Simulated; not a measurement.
The crystal is WSeS (2H monolayer).

The cell holds 3 atoms: 1 W, 1 S and 1 Se. Its edges and angles: a = 3.185 Å, b = 3.185 Å, c = 29.700 Å, α = 90.0°, β = 90.0°, γ = 120.0°. Vacuum lies along c.

```
W S Se
1.0
     3.18539    0.00000    0.00000
    -1.59270    2.75863    0.00000
     0.00000    0.00000   29.70000
W S Se
1 1 1
Cartesian
  0.0000 1.8391 14.9357
  1.5927 0.9195 16.4628
  1.5927 0.9195 13.2372
```

The structure was relaxed with LDA. The runs that relaxed it are not among those shown. Spin-orbit coupling is left out unless a run names it.

Gaps computed with an electronic-structure code without a self-energy: LDA 1.83 eV, LDA+SOC 1.51 eV and HSE06 2.40 eV.

Q: What gap should G0W0 on LDA give (9×9×1 mesh, 347 empty bands, screening to 70 eV, PAW set soft_1 files)?

About 2.63 eV: on its mesh the run moves the gap from 1.88 eV by +0.74 eV. A band edge moves to another state on the way. Among the scalar-relativistic levels given, HSE06 is nearest (−0.23 eV). Spin-orbit coupling is not in that value; its −0.32 eV at the LDA level would bring it to about 2.30 eV. Bands and cutoff are finite, so the gap is not at the basis limit. The miss can reach some tenths of an eV and take either sign; the mesh is an error of its own. The mesh in the plane is coarse for a sheet; gap and any exciton binding can still move on denser ones. The many-body steps are scalar-relativistic: spin-orbit coupling is not in them.

Measured cost of this study's runs, whether or not they are used above (WSeS, 3 atoms, k-mesh 9×9×1, cutoff 420 eV), all on 1 × NVIDIA H100 80GB HBM3 (shared by up to 6 runs) with 3 threads of AMD EPYC 7R13 (Zen 3), shared host:

| run | level | empty bands | screening cutoff | frequencies | wall time |
| --- | --- | --- | --- | --- | --- |
| SCF and bands | LDA | – | – | – | 6.7 s |
| G0W0 | LDA | 347 | 70 eV | contour deformation | 44 s |
| SCF and bands | HSE06 | – | – | – | 31 s |
| SCF and bands | LDA, spin-orbit | – | – | – | 11 s |

[Paths, hosts, dates, memory and timing lines, banners, echoed tables and standing remarks are left out of the program output.]

[Logs are printed without paths, hosts, clocks, repeated set-up lines and the standing remarks that a program may print on its own settings, such as how far it seeks lower states.]

[Runs of the session that timed out or met a known fault of the program may be left out.]

[Cells called generated may have been cut or substituted from an entry of the Crystallography Open Database or the Materials Project.]

[Hosts, paths, dates, database ids (printed as entryN), source tags and the programs' standing remarks are cut or masked in the printed files.]
